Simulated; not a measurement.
# CuI (Marshite, F-43m): phonons against volume, part 2 of 4

Aim: how the vibrations of CuI (Marshite) shift with volume, and the expansion that follows.

DFT PBE, scalar-relativistic, plane waves, PAW.

So far. Step 2 (Probe on a coarse mesh): The start is under 0.33 GPa at this level and looks like an insulator or semiconductor on this mesh. Step 4 (Tight relaxation): The residual pressure is 0.0010 GPa, small enough for phonons.

The database entry behind the starting cell differs from later determinations by our own check (about 0.15 % long (mineral sample)), so it need not match the best structure at ambient conditions.

## 5. Lattice dynamics at this volume, V/V0 1

Phonons at this volume give one point of F(V, T); meshes stay fixed along the series.

input.yaml

```yaml
crystal:
  lattice:
    - [0.0, 3.0394678709, 3.0394678709]
    - [3.0394678709, 0.0, 3.0394678709]
    - [3.0394678709, 3.0394678709, 0.0]
  atoms:
    - { symbol: Cu, position: [0.25, 0.25, 0.25] }
    - { symbol: I, position: [0.0, 0.0, 0.0] }
kpoints:
  mp_grid: { grid: [8, 8, 8] }
hamiltonian:
  xc: pbe
scf:
  occupations: { method: fixed }
output:
  eigenvalues: true
phonons:
  method: dfpt
  dielectric: true
  rigid_motions: translations
  qmesh: [4, 4, 4]
  temperatures: { t_max: 1000, t_step: 50 }
  qpath:
    path:
      - [[0.0, 0.0, 0.0], [-0.5, -0.5, 0.0], [-0.375, -0.375, 0.25]]
      - [[-0.375, 0.0, 0.375], [0.0, 0.0, 0.0], [0.0, 0.0, 0.5], [-0.5, -0.25, 0.25], [-0.5, -0.5, 0.0]]
    npoints: 10
```

Command:

```bash
$ dft run input.yaml --threads 4 --pin off --max-ram 8192MiB --backend cpu --events-out ev --progress --plain --runs-dir out
```

Numbers of over 12 decimals in the logs are rounded to 6 here.

The log of the run:

```text
Warning: phonons: the dynamical matrix that this run interpolates holds no multipole term above the dipole-dipole one, and a site of this crystal is no centre of inversion, so its interpolated transverse optical and acoustic branches and sound speeds can stay off near Gamma, and the density of states and the thermodynamics with them. What a run solves at a wave vector of phonons.qpoints, Gamma apart, where the deck admits one, is free of this, and under fd what a larger phonons.supercell samples
[...]
Crystal: 2 atoms, lattice volume = 56.159 Å³
Basis set: ecut = 420 eV, 1067 PW (Γ), exchange–correlation on 60×60×60 points (8 copies of the dense FFT grid, shifted against one another)
Bands: 22, of which v1, the nominal top of the filled ones, is band 18 counted from 1 (17 counted from 0)
Symmetry: 24 space group operations
k-points: 95 of 512 (irreducible under 4 space group operations, time reversal used)
[...]
SCF iter   1: F=—  HF=-14138.366383 eV  |F-HF|=—  |Δ(HF+E_count)|=         —  Δρ=1.26e-3  dr2=7.33e-4  ethr=1.77e-3  ⟨swp⟩=5.0  Hψ=8517  notcnv=0  defer=180
[...]
SCF iter   8: F=-14138.366306 eV  HF=-14138.366306 eV  |F-HF|=6.73e-11  |Δ(HF+E_count)|=  6.95e-10  Δρ=4.51e-7  dr2=6.34e-11  ethr=1.00e-12  ⟨swp⟩=10.8  Hψ=13936  notcnv=0
SCF 1 converged in 8 iterations: F = -14138.366306 eV  dr2 = 6.34e-11
[...]
DFPT response loops at Γ: preconditioner auto → none (the input reference at scf.mixing.eps_inf says where Resta's filter doesn't serve); β = 0.50; Broyden in place of MSR1
── the response to a field inside a basis, on 8×8×8 k-points: an SCF that follows is theirs, and a resumed run solves both again ──
Bands: 19, of which v1, the nominal top of the filled ones, is band 18 counted from 1 (17 counted from 0)
k-points: 60 of 512 (irreducible under 6 space group operations, time reversal used)
[...]
Eigensolver: Dense (60 Hₖ)
SCF iter   1: F=—  HF=-14138.365660 eV  |F-HF|=—  |Δ(HF+E_count)|=         —  Δρ=1.49e-4  dr2=2.85e-6  ethr=1.00e-1
[...]
SCF iter   4: F=-14138.365663 eV  HF=-14138.365663 eV  |F-HF|=1.41e-8  |Δ(HF+E_count)|=   8.33e-6  Δρ=1.69e-5  dr2=5.79e-8  ethr=7.93e-9
SCF 1 converged in 4 iterations: F = -14138.365663 eV  dr2 = 5.79e-8
[...]
WARN: field response: ε∞ stands inside a basis, on 8×8×8 points; the force constants stand on the 8×8×8 k-mesh, whose period is 12.74 times the interband length at k = (0.0000, 0.0000, 0.0000), direct gap 1.101 eV, under 14: take them and everything formed from them as unconverged, and compare with a denser kpoints.mp_grid
NSCF: frozen V_eff on 29 k-points
[...]
SCF converged after 8 iterations
Free energy (F): -14138.366306 eV
[...]
Internal energy: -14138.366306 eV  (E = F + TS)
E sigma→0 (E₀):  -14138.366306 eV
Fermi energy:    8.042224 eV
[...]
--- Band table (eV; the first three rows and the last of 95) ---
  k-point 0: bands = [... 14 lower, 6.2255, 8.0422, 8.0422, 8.0422, 9.1432, 12.9264, 12.9264, 12.9264]
  k-point 1: bands = [... 14 lower, 6.2195, 7.4321, 7.9288, 7.9288, 9.8339, 12.8275, 13.1420, 13.1420]
  k-point 2: bands = [... 14 lower, 6.2167, 6.7927, 7.6785, 7.6785, 10.2829, 13.4770, 13.4770, 13.4956]
  k-point 94: bands = [... 14 lower, 6.1795, 6.3074, 6.4726, 6.8102, 12.4982, 12.6965, 14.0456, 14.4312]
--- Phonons (Γ-DFPT): 2 representative perturbations + reference, on 95 of 512 k-points (Σ response iterations 6) ---
  k mesh reduced under 4 symmetry operations, with k and −k counted as one. Each operation leaves every solved perturbation unchanged. A smaller set is not considered because the run solves the response to a homogeneous field
  ASR residual: 2.614e-4 → 0.000e0 eV/Å²; symmetrization residual: 1.178e-5 eV/Å²
  ASR residual per site (eV/Å²): 2.61e-4 1.76e-5
  Γ frequencies (cm⁻¹): 0.00 0.00 0.00 122.43 122.43 122.43
  ε∞ (high-frequency dielectric tensor):
        6.368043     0.000000     0.000000
        0.000000     6.368043     0.000000
        0.000000     0.000000     6.368043
  ε⁰ (static dielectric tensor: ions relaxed, cell fixed):
        8.076482    -0.000000     0.000000
       -0.000000     8.076482     0.000000
        0.000000     0.000000     8.076482
  ε⁰ − ε∞ (ionic part):
        1.708438    -0.000000     0.000000
       -0.000000     1.708438     0.000000
        0.000000     0.000000     1.708438
  softest optical mode at Γ: 122.43 cm⁻¹; the repairs (sum rule, projections) moved no ω² at Γ by more than (1.19 cm⁻¹)²
  Born effective charges Z* (e; rows j = field, columns β = displacement):
    site 0:
         1.11248   -0.00000    0.00000
        -0.00000    1.11248    0.00000
         0.00000    0.00000    1.11248
    site 1:
        -1.11248    0.00000   -0.00000
         0.00000   -1.11248   -0.00000
        -0.00000   -0.00000   -1.11248
  Z* charge neutrality: 1.635e-4 e pre-enforcement
  solved inside a basis spanned on kpoints, on 8×8×8 k-points, its susceptibility summed on 12×12×12: ε∞ is read to err by 1.8e-2, Z* by 2.0e-2 e (field_mesh: kpoints solves on kpoints); Z* is corrected for what the basis lacks
  optical modes at Γ without the LO–TO term, one row a degenerate level:
      ω (cm⁻¹)  modes    IR ((D/Å)²/amu)
        122.43      3             2.0229
  optical modes at Γ + LO–TO along q̂ = [1.0000, 0.0000, 0.0000]:
      ω (cm⁻¹)  modes    IR ((D/Å)²/amu)
        122.43      2             1.3486
        137.88      1             0.6743
  optical modes at Γ + LO–TO along q̂ = [0.0000, 1.0000, 0.0000]:
      ω (cm⁻¹)  modes    IR ((D/Å)²/amu)
        122.43      2             1.3486
        137.88      1             0.6743
  optical modes at Γ + LO–TO along q̂ = [0.0000, 0.0000, 1.0000]:
      ω (cm⁻¹)  modes    IR ((D/Å)²/amu)
        122.43      2             1.3486
        137.88      1             0.6743
--- Phonons (arbitrary-q DFPT): 8 irreducible q on the 4×4×4 mesh ---
  q = [0.0000, 0.0000, 0.0000] (star 1, of the zone-centre solve; hermiticity 1.01e-5, symmetrization 1.04e-12): -0.00 -0.00 0.00 122.43 122.43 122.43
  q = [0.0000, 0.0000, 0.2500] (star 8, 2 solved perturbations on 288 of 512 k-point pairs; hermiticity 1.06e-6, symmetrization 1.61e-12): 29.05 29.05 73.78 124.90 124.90 137.30
[...]
q = [0.0000, 0.2500, 0.2500] (star 6, 4 solved perturbations in 528 linear systems a pass and spin channel, the states on 164 of 512 k-point pairs; hermiticity 6.80e-6, symmetrization 7.85e-13): 41.19 41.19 75.19 127.39 127.39 136.90
[...]
sum rule: each row above includes the acoustic sum rule's correction from the zone centre's row sums; it moved no ω² by more than (1.06 cm⁻¹)²
  mesh force constants: q→R imaginary residual 1.40e-18; ASR residual 2.614e-4 → 0.000e0 eV/Å²; symmetrization residual 8.882e-16 eV/Å²
  interpolated dispersion: 63 rows × 6 modes
  density of states and harmonic sums: on the 20×20×20 q-mesh, interpolated from the force constants of a 4×4×4 supercell (with the dipole–dipole term)
  largest difference from the sums on the solved wave vectors: F 1.34e-2 eV, S 1.74e-5 and C_V 4.01e-6 eV/K
  zero-point energy: 0.035839 eV/cell   skipped modes (ω ≤ 0): 3   left out of the sums: 6.25e-5 of the cell's modes: C_V's classical limit lies that fraction below 3 k_B per atom; for a crystal, a wire or a layer, F and S can be off by more, and a phonons.interpolated_qmesh denser along its periods is the remedy for the sampling
```

The job ended after 3.4 min (4 threads of Arm Neoverse V1, shared host; peak memory 1.6 GiB).

This step gave:

* Γ frequencies: 0, 0, 0, 122.4, 122.4, 122.4 cm⁻¹ (negative: imaginary)
* lowest frequency on the path: 0 cm⁻¹
* zero-point energy: 0.03584 eV/cell
* point group: -43m
* highest frequency: 139.1 cm⁻¹
* Debye temperature from the second moment: 193 K

LO-TO term included. Phonon branches along the path, in cm⁻¹:

```
    point  branch 1  branch 2  branch 3  branch 4  branch 5  branch 6
        Γ         0         0         0       122       122       138
  halfway        41        41        75       127       127       137
        X        49        49       118       123       133       133
  halfway        49        54       117       121       132       135
        U        48        60       112       121       131       138
jump to K        48        60       112       121       131       138
  halfway        32        49        78       126       129       136
        Γ         0         0         0       122       122       138
  halfway        29        29        74       125       125       137
        L        37        37       104       127       127       134
  halfway        46        55       103       125       130       137
        W        58        58       114       115       134       138
  halfway        53        54       116       118       133       136
        X        49        49       118       123       133       133
```

The phonon branches as a text plot (rows in cm⁻¹):

```
    136 |*********    ******************************************
    130 |       *****************                  *******    ***
    125 |*******    ***    ******************************      **
    119 |            ******                              *  *****
    113 |           *   ***                              *****
    107 |         **       *                            *
    101 |                   *                   ********
     96 |        *           **                *
     90 |                      *              *
     84 |       *                            *
     78 |                       *
     72 |      *                            *
     67 |                        *
     61 |    **          ******            *            **
     55 |              **      *  **                  ** ******
     49 |   *    **********     *         *         ** **     ***
     43 |      **          ****  *                 ****
     38 |    **                *    *          *****
     32 |  *                    * **     *  ***
     26 |   *                    *         *
     20 |  *                      ****    *
     14 | *                         *   **
      9 | *                          *  *
      3 |*                            **
         Γ           X  U|K            Γ         L        W     X
```

Tetrahedra on 20 20 20, mean over bins of 2 cm⁻¹. Phonon density of states against wavenumber; read off at these points:

```
wavenumber (cm⁻¹)  phonon density of states (1/cm⁻¹/cell)
              1.0                                  1.0e-5
              7.0                                  4.1e-4
             15.0                                 0.00263
             21.0                                 0.00573
             27.0                                  0.0110
             33.0                                  0.0220
             41.0                                  0.0620
             47.0                                  0.0894
             49.0                                   0.109
             53.0                                  0.0743
             61.0                                 0.00984
             67.0                                 0.00432
             73.0                                 0.00606
             79.0                                 0.00844
             87.0                                  0.0133
             93.0                                  0.0197
             99.0                                  0.0340
            103.0                                  0.0566
            107.0                                  0.0288
            113.0                                  0.0149
            119.0                                  0.0157
            125.0                                   0.148
            127.0                                   0.305
            133.0                                  0.0732
            137.0                                   0.281
            139.0                                  0.0733
```

Harmonic. Thermo, by row:

```
T (K)  F_vib (meV/atom)  S (J/mol-atom/K)  C_V (J/mol-atom/K)
    0             17.92                 0                   0
   50             16.16             9.381               13.81
  100              7.96             21.68               20.94
  150             -5.71             30.63               23.01
  200            -23.41             37.38               23.82
  250            -44.22             42.74               24.22
  300            -67.55             47.18               24.43
  350            -93.01             50.96               24.57
  400            -120.3             54.24               24.65
  450            -149.2             57.15               24.71
  500            -179.5             59.76               24.76
  550            -211.1             62.12               24.79
  600            -243.8             64.28               24.81
  650            -277.6             66.27               24.83
  700            -312.5             68.11               24.85
  750            -348.2             69.82               24.86
  800            -384.8             71.42               24.87
  850            -422.2             72.93               24.88
  900            -460.4             74.36               24.89
  950            -499.3              75.7               24.89
 1000            -538.8             76.98               24.89
```

The modes has structure finer than the step of the table below, so its rows give means over 5 cm⁻¹, whole bins alone (the curve runs from -10 to 153 cm⁻¹). Peaks (cm⁻¹: height): Cu 49.5: 0.0475, 101.9: 0.0271, 127.5: 0.127, 136.7: 0.0769; I 48.5: 0.0465, 101.9: 0.0209, 127.5: 0.104, 136.7: 0.0988.

Phonopy on the run's constants, 17x17x17 mesh, Gaussian sigma 2.0 cm⁻¹. Table of modes by wavenumber; means over each step; values in 1/cm⁻¹/cell:

```
wavenumber (cm⁻¹)       Cu        I
               -5   5.6e-6   7.5e-6
                0   3.4e-5   6.5e-5
                5   1.1e-4   2.2e-4
               10   3.8e-4   7.4e-4
               15   9.8e-4  0.00183
               20  0.00192  0.00346
               25  0.00341  0.00574
               30  0.00633  0.00989
               35   0.0140   0.0199
               40   0.0254   0.0322
               45   0.0374   0.0413
               50   0.0456   0.0435
               55   0.0405   0.0328
               60   0.0242   0.0176
               65  0.00288  0.00313
               70  0.00222  0.00311
               75  0.00291  0.00380
               80  0.00402  0.00488
               85  0.00574  0.00638
               90  0.00813  0.00821
               95   0.0126   0.0113
              100   0.0225   0.0178
              105   0.0210   0.0169
              110   0.0125  0.00965
              115  0.00799  0.00545
              120   0.0180   0.0186
              125   0.0879   0.0724
              130   0.0939   0.0848
              135   0.0664   0.0824
              140   0.0306   0.0410
              145   5.6e-4   8.3e-4
              150        0        0
```

Born charge (rows field, columns displacement) (e), principal values of the symmetric part by kind of site:

```
atom  atoms with these values    low  middle   high   mean
 Cu1                        1   1.11    1.11   1.11   1.11
  I2                        1  -1.11   -1.11  -1.11  -1.11
```

In full for Cu1:

```
1.11 0.00 0.00
0.00 1.11 0.00
0.00 0.00 1.11
```

ε∞:

```
6.37 0.00 0.00
0.00 6.37 0.00
0.00 0.00 6.37
```

No LO-TO term. Modes at Γ, with each element's share of the kinetic energy:

```
mode  frequency (cm⁻¹)  symmetry  Cu %  I %
   1               0.0        T2    33   67
   2               0.0        T2    33   67
   3               0.0        T2    33   67
   4             122.4        T2    67   33
   5             122.4        T2    67   33
   6             122.4        T2    67   33
```

Displacements in mode 6 (122.4 cm⁻¹), the largest set to 1:
```
Cu1  1.00  0.00  0.00
I2  -0.50  0.00  0.00
```

No mode is imaginary beyond numerical noise at the solved wavevectors.

## 6. A cell at another volume, V/V0 1.015

Symmetry fixes every atom, so a single point at the scaled cell gives the energy and pressure of this member.

The cell differs from the one that the last finished run ended in (a 4.298 → 4.320 Å, b 4.298 → 4.320 Å, c 4.298 → 4.320 Å).

input.yaml, the sections that differ from step 5:

```yaml
crystal:
  lattice:
    - [0.0, 3.0545898505, 3.0545898505]
    - [3.0545898505, 0.0, 3.0545898505]
    - [3.0545898505, 3.0545898505, 0.0]
  atoms:
    - { symbol: Cu, position: [0.25, 0.25, 0.25] }
    - { symbol: I, position: [0.0, 0.0, 0.0] }
output:
  forces: true
  stress: true
  eigenvalues: true
# kpoints, hamiltonian, scf: as in step 5
# phonons: removed
```

The log of the run:

```text
[...]
Crystal: 2 atoms, lattice volume = 57.002 Å³
Basis set: ecut = 420 eV, 1139 PW (Γ), exchange–correlation on 60×60×60 points (8 copies of the dense FFT grid, shifted against one another)
Bands: 22, of which v1, the nominal top of the filled ones, is band 18 counted from 1 (17 counted from 0)
Symmetry: 24 space group operations
[...]
k-points: 29 of 512 (time reversal used)
[...]
SCF iter   1: F=—  HF=-14138.364941 eV  |F-HF|=—  |Δ(HF+E_count)|=         —  Δρ=1.30e-3  dr2=8.20e-4  ethr=1.77e-3  ⟨swp⟩=5.0  Hψ=2604  notcnv=0  defer=52
[...]
SCF iter   6: F=-14138.364821 eV  HF=-14138.364821 eV  |F-HF|=8.81e-9  |Δ(HF+E_count)|=   5.63e-7  Δρ=4.80e-6  dr2=8.76e-9  ethr=2.78e-10  ⟨swp⟩=9.0  Hψ=3514  notcnv=0
SCF 1 converged in 6 iterations: F = -14138.364821 eV  dr2 = 8.76e-9
[...]
SCF converged after 6 iterations
Free energy (F): -14138.364821 eV
[...]
Internal energy: -14138.364821 eV  (E = F + TS)
E sigma→0 (E₀):  -14138.364821 eV
Fermi energy:    7.830010 eV
[...]
--- Stress (GPa, compression-positive) ---
       -0.556737       0.000000      -0.000000
        0.000000      -0.556737       0.000000
       -0.000000       0.000000      -0.556737
  P = ⅓ Tr σ = -0.5567 GPa (-5.567 kbar)
--- Band table (eV; the first three rows and the last of 29) ---
  k-point 0: bands = [... 14 lower, 6.0724, 7.8300, 7.8300, 7.8300, 8.8934, 12.7290, 12.7290, 12.7290]
  k-point 1: bands = [... 14 lower, 6.0666, 7.2367, 7.7207, 7.7207, 9.5801, 12.6207, 12.9402, 12.9402]
  k-point 2: bands = [... 14 lower, 6.0641, 6.6206, 7.4788, 7.4788, 10.0439, 13.2526, 13.2701, 13.2701]
  k-point 28: bands = [... 14 lower, 6.0315, 6.1521, 6.3115, 6.6417, 12.2308, 12.4864, 13.8168, 14.2260]
```

It took 1.1 s on 4 threads; peak memory 0.36 GiB; 3.6 s of CPU time.

Numbers from this step:

| Property | Result |
| --- | --- |
| pressure | -0.5567 GPa |
| gap on the k-mesh | 1.063 eV |
| volume per atom | 28.50 Å³ |

At this level the gap is 1.06 eV on the k-mesh of the self-consistent run, which can miss the band edges.

[end of part 2 of 4]

[Logs are printed without paths, hosts, clocks, repeated set-up lines and the standing remarks that a program may print on its own settings, such as how far it seeks lower states.]

[Hosts, paths, dates, database ids (printed as entryN), source tags and the programs' standing remarks are cut or masked in the printed files.]

[A step with changed settings may run another functional than the one named; its input shows which.]


